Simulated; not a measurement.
## armchair VS2 nanoribbon (N = 6, bare edges): bands by functional and under strain

Aim: is the armchair VS2 nanoribbon (N = 6, bare edges) a metal or a semiconductor?

Calculated with an electronic-structure code; DFT PBE, plane waves, PAW; relaxation of a wire's period, in the first sound run; inputs show where later runs differ.

## 1. Starting point

The cell holds 18 atoms: 6 V and 12 S. Its edges and angles: a = 14.925 Å, b = 9.980 Å, c = 5.491 Å, α = 90.0°, β = 90.0°, γ = 90.0°. Vacuum lies along a and b. The structure's axis is c.

## 2. Relaxing the period

Band widths follow the bond lengths, so the wire is relaxed first. The atoms and the third cell vector are free; the box across stays fixed as vacuum. Moments are seeded so that a magnetic state can form if it lies lower. A Fermi-Dirac smearing is set since the result may be a metal. The pressure printed is a third of the stress's trace over the whole box, vacuum included; only the stress along the axis is relaxed.

The input, input.yaml:

```yaml
crystal:
  lattice:
    - [14.925, 0.0, 0.0]
    - [0.0, 9.98, 0.0]
    - [0.0, 0.0, 5.49060106]
  atoms:
    - { symbol: V, position: [0.234505863, 0.5, 0.0], spin: 0.3 }
    - { symbol: V, position: [0.446901173, 0.5, 0.0] }
    - { symbol: V, position: [0.659296482, 0.5, 0.0] }
    - { symbol: S, position: [0.234505863, 0.649298597, 0.333333333] }
    - { symbol: S, position: [0.234505863, 0.350701403, 0.333333333] }
    - { symbol: S, position: [0.446901173, 0.649298597, 0.333333333] }
    - { symbol: S, position: [0.446901173, 0.350701403, 0.333333333] }
    - { symbol: S, position: [0.659296482, 0.649298597, 0.333333333] }
    - { symbol: S, position: [0.659296482, 0.350701403, 0.333333333] }
    - { symbol: V, position: [0.340703518, 0.5, 0.5] }
    - { symbol: V, position: [0.553098827, 0.5, 0.5] }
    - { symbol: V, position: [0.765494137, 0.5, 0.5], spin: 0.3 }
    - { symbol: S, position: [0.340703518, 0.649298597, 0.833333333] }
    - { symbol: S, position: [0.340703518, 0.350701403, 0.833333333] }
    - { symbol: S, position: [0.553098827, 0.649298597, 0.833333333] }
    - { symbol: S, position: [0.553098827, 0.350701403, 0.833333333] }
    - { symbol: S, position: [0.765494137, 0.649298597, 0.833333333] }
    - { symbol: S, position: [0.765494137, 0.350701403, 0.833333333] }
magnetization:
  spin_polarized: true
kpoints:
  mp_grid: { grid: [1, 1, 15] }
scf:
  occupations: { method: fermi_dirac, width: 0.05 }
hamiltonian:
  xc: pbe
relax:
  cell: { fix: [a, b, alpha, beta, gamma] }
  max_steps: 60
```

Command:

```
> dft run input.yaml --threads 4 --pin off --max-ram 16384MiB --backend cpu --events-out ev --progress --plain --runs-dir out
```

Numbers of over 12 decimals in the logs are rounded to 6 here.

What it wrote:

```text
Engine: dft, aarch64-unknown-linux-gnu
Pseudopotentials: kind: paw
Pseudopotential: V, paw, valence charge 13, recommended cutoff 420 eV (normal), V.paw
Pseudopotential: S, paw, valence charge 6, recommended cutoff 420 eV (normal), S.paw
Functional definition: PBE
  parameter kappa = 0.804
  parameter beta = 0.066725
  exchange = pbe_x(kappa = kappa, mu = beta*pi^2/3)
  correlation = pbe_c(beta = beta)
Crystal: 18 atoms, lattice volume = 817.833 Å³
Basis set: ecut = 420 eV, 15951 PW (Γ), exchange–correlation on 200×144×80 points (8 copies of the dense FFT grid, shifted against one another)
Bands: 94, of which v1, the nominal top of the filled ones, is band 75 counted from 1 (74 counted from 0)
Symmetry: 4 space group operations
Space group: Pmc21 (ITA 26), of the structure as read, at distance tolerance 9.4e-5 Å
Magnetic group: BNS 26.66 (UNI 164), of the structure as read, at distance tolerance 9.4e-5 Å
k-points: 8 of 15 (time reversal used)
Non-local potential: V, projectors of the file, l = 0: 3, l = 1: 2, l = 2: 3, l = 3: 1
Non-local potential: S, projectors of the file, l = 0: 2, l = 1: 2, l = 2: 2
PAW form: soft (Blöchl's): semilocal exchange-correlation on the pseudo side does not see the compensation charge
PAW one-centre angular grid: V, 590 points (default); XC on 64 Gauss nodes
PAW one-centre angular grid: S, 110 points (default); XC on 64 Gauss nodes
Initial density: superposition of atomic densities (neutral atoms: chi_scale 0, normalization atom)
Starting moments: Σ|m| = 0.6 μB on 2 of 18 sites
Initial wavefunctions: pseudopotential atomic-orbital guess
Functional: x = pbe(κ = 0.804, μ = 0.219515), c = pbe(β = 0.066725)
SCF iter   1: F=—  HF=-28315.381488 eV  |F-HF|=—  |Δ(HF+E_count)|=         —  Δρ=2.10e-2 (↑2.10e-2 ↓1.93e-2)  dr2=3.48e1  dr2_m=1.68e-2  M=0.194 μB ∫|m|=0.624 μB  β_m=0.30  ethr=3.10e-3  ⟨swp⟩=7.0  Hψ=6221  notcnv=0
Mixer restart at iter 1: flushing history
preconditioner: auto → LDOS  [metal: Δε(μ)=0.018 eV  Ē_g=6.653 eV  σ=0.050 eV  W_gap=0.09  n_scr=112 (ndim 8)  ℏωp=13.1 eV  f_vac=0.508  D(μ)=18.10/eV (n_scr^D=108)]
spin=Collinear: LDOS preconditioning applied to the charge; magnetization (m = ρ↑ − ρ↓) channel mixes plain (no charge-response kernel on spin).
SCF iter   2: F=—  HF=-28310.119139 eV  |F-HF|=—  |Δ(HF+E_count)|=    5.26e0  Δρ=1.06e-2 (↑1.06e-2 ↓1.04e-2)  dr2=1.08e1  dr2_m=4.04e-3  M=0.303 μB ∫|m|=0.700 μB  β_m=0.43  ethr=3.10e-3  ⟨swp⟩=3.0  Hψ=2684  notcnv=0  defer=86
SCF iter   3: F=—  HF=-28308.486033 eV  |F-HF|=—  |Δ(HF+E_count)|=    1.63e0  Δρ=3.79e-3 (↑3.79e-3 ↓3.76e-3)  dr2=5.57e-1  dr2_m=6.23e-3  M=0.443 μB ∫|m|=0.880 μB  β_m=0.53  ethr=3.10e-3  ⟨swp⟩=2.5  Hψ=2355  notcnv=0  defer=86
SCF iter   4: F=—  HF=-28308.550174 eV  |F-HF|=—  |Δ(HF+E_count)|=   6.41e-2  Δρ=2.22e-3 (↑2.22e-3 ↓2.16e-3)  dr2=1.84e-1  dr2_m=8.99e-3  M=0.493 μB ∫|m|=1.118 μB  β_m=0.77  ethr=3.71e-4  ⟨swp⟩=3.4  Hψ=2374  notcnv=0  defer=62
SCF iter   5: F=—  HF=-28308.989064 eV  |F-HF|=—  |Δ(HF+E_count)|=         —  Δρ=1.23e-2 (↑1.23e-2 ↓1.08e-2)  dr2=2.79e-1  dr2_m=9.62e-1  M=1.860 μB ∫|m|=3.347 μB  β_m=1.00  ethr=1.23e-4  ⟨swp⟩=2.9  Hψ=2495  notcnv=0  defer=62  κ⁻¹=8.5e-4(r=3)
SCF iter   6: F=—  HF=-28308.850133 eV  |F-HF|=—  |Δ(HF+E_count)|=         —  Δρ=6.55e-3 (↑6.55e-3 ↓3.04e-3)  dr2=3.05e-1  dr2_m=1.57e-1  M=0.934 μB ∫|m|=5.131 μB  β_m=0.77  ethr=3.33e-5  ⟨swp⟩=3.0  Hψ=3136  notcnv=0  defer=62
SCF iter   7: F=—  HF=-28308.869294 eV  |F-HF|=—  |Δ(HF+E_count)|=   1.92e-2  Δρ=2.55e-3 (↑2.55e-3 ↓2.14e-3)  dr2=2.41e-2  dr2_m=3.74e-2  M=0.496 μB ∫|m|=5.742 μB  β_m=0.88  ethr=3.33e-5  ⟨swp⟩=2.7  Hψ=3216  notcnv=0  defer=57
SCF iter   8: F=—  HF=-28308.892466 eV  |F-HF|=—  |Δ(HF+E_count)|=   2.32e-2  Δρ=2.41e-3 (↑1.53e-3 ↓2.41e-3)  dr2=7.21e-2  dr2_m=2.42e-2  M=-0.046 μB ∫|m|=6.371 μB  β_m=0.94  ethr=1.61e-5  ⟨swp⟩=2.5  Hψ=2703  notcnv=0  defer=57
SCF iter   9: F=—  HF=-28308.959503 eV  |F-HF|=—  |Δ(HF+E_count)|=         —  Δρ=3.27e-3 (↑3.18e-3 ↓3.27e-3)  dr2=1.22e-2  dr2_m=7.55e-2  M=-0.830 μB ∫|m|=7.380 μB  β_m=0.94  ethr=1.61e-5  ⟨swp⟩=2.4  Hψ=2805  notcnv=0  defer=57
SCF iter  10: F=—  HF=-28308.963330 eV  |F-HF|=—  |Δ(HF+E_count)|=   3.83e-3  Δρ=1.62e-3 (↑1.56e-3 ↓1.62e-3)  dr2=8.79e-3  dr2_m=1.79e-2  M=-1.006 μB ∫|m|=7.653 μB  β_m=0.97  ethr=8.14e-6  ⟨swp⟩=2.0  Hψ=2914  notcnv=0  defer=57
SCF iter  11: F=—  HF=-28308.968685 eV  |F-HF|=—  |Δ(HF+E_count)|=   5.36e-3  Δρ=1.16e-3 (↑1.16e-3 ↓8.40e-4)  dr2=1.74e-2  dr2_m=4.90e-3  M=-1.067 μB ∫|m|=7.771 μB  β_m=0.79  ethr=5.86e-6  ⟨swp⟩=2.1  Hψ=2975  notcnv=0  defer=59
SCF iter  12: F=—  HF=-28308.964182 eV  |F-HF|=—  |Δ(HF+E_count)|=   4.50e-3  Δρ=3.60e-4 (↑3.60e-4 ↓2.47e-4)  dr2=7.71e-4  dr2_m=6.21e-4  M=-1.116 μB ∫|m|=7.831 μB  β_m=0.89  ethr=5.86e-6  ⟨swp⟩=2.0  Hψ=2738  notcnv=0  defer=57
SCF iter  13: F=—  HF=-28308.964334 eV  |F-HF|=—  |Δ(HF+E_count)|=   1.51e-4  Δρ=2.08e-4 (↑1.52e-4 ↓2.08e-4)  dr2=2.81e-4  dr2_m=1.99e-4  M=-1.148 μB ∫|m|=7.890 μB  β_m=0.82  ethr=5.14e-7  ⟨swp⟩=2.2  Hψ=2658  notcnv=0  defer=57
SCF iter  14: F=—  HF=-28308.964341 eV  |F-HF|=—  |Δ(HF+E_count)|=   6.95e-6  Δρ=8.39e-5 (↑7.43e-5 ↓8.39e-5)  dr2=6.99e-5  dr2_m=3.74e-5  M=-1.147 μB ∫|m|=7.885 μB  β_m=0.91  ethr=1.87e-7  ⟨swp⟩=2.0  Hψ=2333  notcnv=0  defer=57
SCF iter  15: F=—  HF=-28308.964363 eV  |F-HF|=—  |Δ(HF+E_count)|=   2.20e-5  Δρ=3.24e-5 (↑3.06e-5 ↓3.24e-5)  dr2=1.55e-5  dr2_m=4.13e-6  M=-1.145 μB ∫|m|=7.878 μB  β_m=0.89  ethr=4.66e-8  ⟨swp⟩=2.0  Hψ=2543  notcnv=0  defer=57
SCF iter  16: F=—  HF=-28308.964365 eV  |F-HF|=—  |Δ(HF+E_count)|=   1.99e-6  Δρ=1.87e-5 (↑1.87e-5 ↓1.41e-5)  dr2=2.17e-6  dr2_m=1.59e-6  M=-1.147 μB ∫|m|=7.876 μB  β_m=0.83  ethr=1.03e-8  ⟨swp⟩=2.0  Hψ=2648  notcnv=0  defer=57
SCF iter  17: F=—  HF=-28308.964364 eV  |F-HF|=—  |Δ(HF+E_count)|=   1.81e-7  Δρ=8.38e-6 (↑8.38e-6 ↓5.25e-6)  dr2=5.53e-7  dr2_m=2.59e-7  M=-1.147 μB ∫|m|=7.878 μB  β_m=0.86  ethr=1.45e-9  ⟨swp⟩=2.4  Hψ=2666  notcnv=0  defer=57
SCF iter  18: F=—  HF=-28308.964365 eV  |F-HF|=—  |Δ(HF+E_count)|=   2.05e-7  Δρ=2.97e-6 (↑2.97e-6 ↓2.48e-6)  dr2=1.08e-7  dr2_m=3.62e-8  M=-1.148 μB ∫|m|=7.878 μB  β_m=0.88  ethr=3.69e-10  ⟨swp⟩=2.3  Hψ=2695  notcnv=0  defer=57
SCF iter  19: F=—  HF=-28308.964365 eV  |F-HF|=—  |Δ(HF+E_count)|=   2.92e-8  Δρ=2.42e-6 (↑2.42e-6 ↓9.93e-7)  dr2=1.17e-7  dr2_m=7.79e-9  M=-1.148 μB ∫|m|=7.878 μB  β_m=0.80  ethr=7.20e-11  ⟨swp⟩=2.8  Hψ=2724  notcnv=0  defer=57
[...]
Initial wavefunctions: pseudopotential atomic-orbital guess (no wavefunctions were taken with the density)
iter 1 solved again at ethr=2.25e-6 eV; its pass at ethr=3.10e-3 eV (dr2=3.37e-3 eV) is discarded
SCF iter   1: F=—  HF=-28309.923777 eV  |F-HF|=—  |Δ(HF+E_count)|=         —  Δρ=3.42e-6 (↑3.42e-6 ↓3.35e-6)  dr2=1.01e-7  dr2_m=3.57e-9  M=-2.029 μB ∫|m|=3.545 μB  β_m=0.65  ethr=2.25e-6  ⟨swp⟩=3.2  Hψ=9763  notcnv=0
eigensolver tolerance schedule: the retry pair's looser diagonalisation over-reported the residual by 33362.28 of it (diagonalisation noise at an unbounded share of the residual, at the tolerance the schedule requests for it); recorded, not acted on — ethr = c·dr2/N_el stays at c = 1.0e-1
preconditioner: auto → LDOS  [metal: Δε(μ)=0.031 eV  Ē_g=6.466 eV  σ=0.050 eV  W_gap=0.15  n_scr=94 (ndim 8)  ℏωp=13.2 eV  f_vac=0.542  D(μ)=6.16/eV (n_scr^D=16)]
spin=Collinear: LDOS preconditioning applied to the charge; magnetization (m = ρ↑ − ρ↓) channel mixes plain (no charge-response kernel on spin).
SCF iter   2: F=—  HF=-28309.923507 eV  |F-HF|=—  |Δ(HF+E_count)|=   2.70e-4  Δρ=1.95e-6 (↑1.84e-6 ↓1.95e-6)  dr2=1.10e-7  dr2_m=9.13e-10  M=-2.029 μB ∫|m|=3.545 μB  β_m=0.50  ethr=6.74e-11  ⟨swp⟩=4.0  Hψ=4813  notcnv=0
SCF iter   3: F=—  HF=-28309.923507 eV  |F-HF|=—  |Δ(HF+E_count)|=   2.06e-9  Δρ=9.34e-7 (↑9.34e-7 ↓8.50e-7)  dr2=1.07e-8  dr2_m=5.32e-10  M=-2.029 μB ∫|m|=3.545 μB  β_m=0.61  ethr=6.74e-11  ⟨swp⟩=2.0  Hψ=1949  notcnv=0
SCF iter   4: F=—  HF=-28309.923507 eV  |F-HF|=—  |Δ(HF+E_count)|=   8.29e-9  Δρ=5.18e-7 (↑2.98e-7 ↓5.18e-7)  dr2=5.48e-9  dr2_m=2.29e-10  M=-2.029 μB ∫|m|=3.545 μB  β_m=0.59  ethr=7.13e-12  ⟨swp⟩=2.0  Hψ=2105  notcnv=0
SCF iter   5: F=—  HF=-28309.923507 eV  |F-HF|=—  |Δ(HF+E_count)|=  4.80e-10  Δρ=1.78e-7 (↑1.66e-7 ↓1.78e-7)  dr2=2.20e-10  dr2_m=1.52e-10  M=-2.029 μB ∫|m|=3.545 μB  β_m=0.75  ethr=3.66e-12  ⟨swp⟩=2.0  Hψ=2016  notcnv=0
SCF iter   6: F=—  HF=-28309.923507 eV  |F-HF|=—  |Δ(HF+E_count)|=  2.22e-10  Δρ=1.32e-7 (↑1.31e-7 ↓1.32e-7)  dr2=1.27e-10  dr2_m=1.08e-10  M=-2.029 μB ∫|m|=3.545 μB  β_m=0.87  ethr=1.00e-12  ⟨swp⟩=2.4  Hψ=1920  notcnv=0
SCF iter   7: F=-28309.923507 eV  HF=-28309.923507 eV  |F-HF|=8.73e-11  |Δ(HF+E_count)|=  6.18e-11  Δρ=9.15e-8 (↑7.12e-8 ↓9.15e-8)  dr2=9.30e-11  dr2_m=3.67e-11  M=-2.029 μB ∫|m|=3.545 μB  ethr=1.00e-12  ⟨swp⟩=3.0  Hψ=5034  notcnv=0
SCF 9 converged in 7 iterations: F = -28309.923507 eV  dr2 = 9.30e-11
relax step   9: F+E_penalty+E_count = -28309.92350668 eV  Δ(F+E_penalty+E_count) = +3.995e-4 eV  max|allowed force component| = 3.417e-3 eV/Å  Δτ_max = 0.0000 Å  P = +0.022 GPa  Ω = 810.822 Å³  fix = [a, b, alpha, beta, gamma]  reactions: a -0.005, b +0.063 GPa  stress off target by 7.33e-3 GPa on what of the cell is left free  SCF on the basis re-selected at this cell (its energy is not comparable with the rows above)  (7 SCF iters)
basis re-selected at this cell: Δ(F+E_penalty+E_count) = +3.995e-4 eV, ΔP = +0.001 GPa vs the last step (what re-selecting the basis moved, of the pressure what is left beyond the Pulay correction that the steps carried, after the strain that the cell walked since its last selection, with what the two solves' SCF thresholds leave and, on support functions, any second-order correction that the steps lacked; it is no m [...]
SCF converged after 7 iterations
Magnetization: -2.0287 μB (73.9856 up, 76.0144 down)
Absolute magnetization: 3.5611 μB (∫|ρ↑−ρ↓|, with the PAW one-centre terms)
Spin contamination: 0.3723 ħ² per cell (⟨S²⟩ above its minimum at these occupations)
Per-site moments (μB) at R_I (Å): [(0.203667, 0.914594), (-0.215299, 0.964335), (0.054779, 0.954774), (-0.308237, 0.938580), (-0.308237, 0.938580), (-0.00465859, 0.954774), (-0.00465859, 0.954774), (-0.016128, 0.914594), (-0.016128, 0.914594), (0.054779, 0.954774), (-0.215299, 0.964335), (0.203667, 0.914594), (-0.016128, 0.914594), (-0.016128, 0.914594), (-0.00465859, 0.954774), (-0.00465859, 0.954774), (-0.308237, 0.938580), (-0.308237, 0.938580)]
Free energy (F): -28309.923507 eV
Harris-Foulkes:  -28309.923507 eV  (|F-HF|=8.73e-11)
Internal energy: -28309.871320 eV  (E = F + TS)
E sigma→0 (E₀):  -28309.897413 eV
Entropy (-TS):   -0.052187 eV (-2.899 meV/atom)
Fermi energy:    0.284061 eV
--- Per-component energies (eV) ---
  E_band       = -2639.812190
  E_kinetic    = 3294.445742
  E_local      = -43069.391303  (includes V_loc(G=0)·N_el)
  E_nonlocal   = 63.740510
  E_hartree    = 20173.706872
  E_xc         = -1944.234790
  E_vxc        = -2035.909418  (∫ρ·V_xc dr)
  E_paw        = -13876.260554  (= ΣΔE_a)
  E_vpaw       = -1240.112271  (= ΣTr[D̂ρ^β])
  E_aug_tail   = 0.001607  (compensation charges beyond the density's cutoff)
  E_ewald      = 7048.120596
  E_smearing   = -0.052187  (= −TS)
  E_closure    = 0.000000  (closes the sum)
  Σ components = -28309.923507   (vs F -28309.923507, Δ=0.00e0)
--- Forces (eV/Å), atoms counted from 1 ---
  atom   1  V     -0.00034005    -0.00000000    -0.00341764
  atom   2  V     -0.00058975     0.00000000     0.00210774
  atom   3  V     -0.00067556    -0.00000000    -0.00088388
  atom   4  S     -0.00044274     0.00197092     0.00187270
  atom   5  S     -0.00044274    -0.00197092     0.00187270
  atom   6  S      0.00125709     0.00099911    -0.00069347
  atom   7  S      0.00125709    -0.00099911    -0.00069347
  atom   8  S      0.00017688     0.00015775    -0.00008326
  atom   9  S      0.00017688    -0.00015775    -0.00008326
  atom  10  V      0.00067556    -0.00000000    -0.00088388
  atom  11  V      0.00058975     0.00000000     0.00210774
  atom  12  V      0.00034005    -0.00000000    -0.00341764
  atom  13  S     -0.00017688     0.00015775    -0.00008326
  atom  14  S     -0.00017688    -0.00015775    -0.00008326
  atom  15  S     -0.00125709     0.00099911    -0.00069347
  atom  16  S     -0.00125709    -0.00099911    -0.00069347
  atom  17  S      0.00044274     0.00197092     0.00187270
  atom  18  S      0.00044274    -0.00197092     0.00187270
  max |Σ_I F_I| component: 3.67e-6 eV/Å
--- Stress (GPa, compression-positive) ---
       -0.004576      -0.000000       0.000000
       -0.000000       0.063178       0.000000
        0.000000       0.000000       0.007334
  P = ⅓ Tr σ = 0.0220 GPa (0.220 kbar)
--- Relaxed structure (8 steps of the walk, 8 accepted, 1 SCFs on fresh bases) ---
  F+E_penalty+E_count = -28309.92350668 eV   max|allowed force component| = 3.417e-3 eV/Å   (the final SCF, on the basis selected at the relaxed cell)
  cell:  # Å, volume = 810.8218 Å³
    - [14.925, 0.0, 0.0]
    - [0.0, 9.98, 0.0]
    - [0.0, 0.0, 5.443529]
  atoms:
    - { symbol: V, position: [0.264948, 0.500000, 0.00760777] }
    - { symbol: V, position: [0.445835, 0.500000, 0.010235] }
    - { symbol: V, position: [0.655735, 0.500000, -0.00764331] }
    - { symbol: S, position: [0.228440, 0.634371, 0.330110] }
    - { symbol: S, position: [0.228440, 0.365629, 0.330110] }
    - { symbol: S, position: [0.448113, 0.650607, 0.339106] }
    - { symbol: S, position: [0.448113, 0.349393, 0.339106] }
    - { symbol: S, position: [0.656671, 0.660532, 0.325685] }
    - { symbol: S, position: [0.656671, 0.339468, 0.325685] }
    - { symbol: V, position: [0.344265, 0.500000, 0.492357] }
    - { symbol: V, position: [0.554165, 0.500000, 0.510235] }
    - { symbol: V, position: [0.735052, 0.500000, 0.507608] }
    - { symbol: S, position: [0.343329, 0.660532, 0.825685] }
    - { symbol: S, position: [0.343329, 0.339468, 0.825685] }
    - { symbol: S, position: [0.551887, 0.650607, 0.839106] }
    - { symbol: S, position: [0.551887, 0.349393, 0.839106] }
    - { symbol: S, position: [0.771560, 0.634371, 0.830110] }
    - { symbol: S, position: [0.771560, 0.365629, 0.830110] }
```

Wall time 10 min (4 threads of Arm Neoverse V1, shared host); peak memory 2.2 GiB.

Step by step:

```
step  energy less that of the first step (eV)  largest force component (eV/Å)  pressure (GPa)  volume (Å³)
   1                                   0.0000                          1.5134           -1.00       817.83
   2                                  -0.6234                          0.7816           -0.40       810.84
   3                                  -0.8685                          0.4389            0.17       814.17
   4                                  -0.9339                          0.3788            0.08       808.35
   5                                  -0.9565                          0.0651           -0.01       809.57
   6                                  -0.9589                          0.0306            0.04       810.10
   7                                  -0.9595                          0.0165            0.02       810.65
   8                                  -0.9595                          0.0034            0.02       810.82
  9*                                  -0.9591                          0.0034            0.02       810.82
```

Relaxation steps marked * repeat the geometry before them on a plane-wave basis chosen anew for their cell, so energy and pressure can jump there.

Forces are held to the 4 operations that the run works with; a distortion that breaks them can't arise in this run.

```
cell as run  before  after  change
      c (Å)   5.491  5.444  -0.9 %
```

The atoms that moved most (Å, along periodic axes as changes of fractional coordinates times the final cell, across vacuum about the mean position):

```
atom      dx      dy      dz  length
  V1   0.454   0.000   0.041   0.456
 V12  -0.454   0.000   0.041   0.456
  S5  -0.091   0.149  -0.018   0.175
  S4  -0.091  -0.149  -0.018   0.175
 S18   0.091   0.149  -0.018   0.175
 S17   0.091  -0.149  -0.018   0.175
 S13   0.039   0.112  -0.042   0.126
  S8  -0.039   0.112  -0.042   0.126
```

This step gave:

* energy at zero smearing: -28309.8974 eV
* total moment: -2.029 μB
* absolute moment: 3.561 μB
* cell length along the wire: 5.444 Å

Site moment by atom:

```
atom  site moment (μB)
  V1             0.204
  V2            -0.215
  V3             0.055
  S4            -0.308
  S5            -0.308
  S6            -0.005
  S7            -0.005
  S8            -0.016
  S9            -0.016
 V10             0.055
 V11            -0.215
 V12             0.204
 S13            -0.016
 S14            -0.016
 S15            -0.005
 S16            -0.005
 S17            -0.308
 S18            -0.308
```

The cell's length comes to 5.444 Å with an absolute moment of 3.56 μB a cell.

[end of part 1 of 4]

[Logs are printed without paths, hosts, clocks, repeated set-up lines and the standing remarks that a program may print on its own settings, such as how far it seeks lower states.]

[Hosts, paths, dates, database ids (printed as entryN), source tags and the programs' standing remarks are cut or masked in the printed files.]
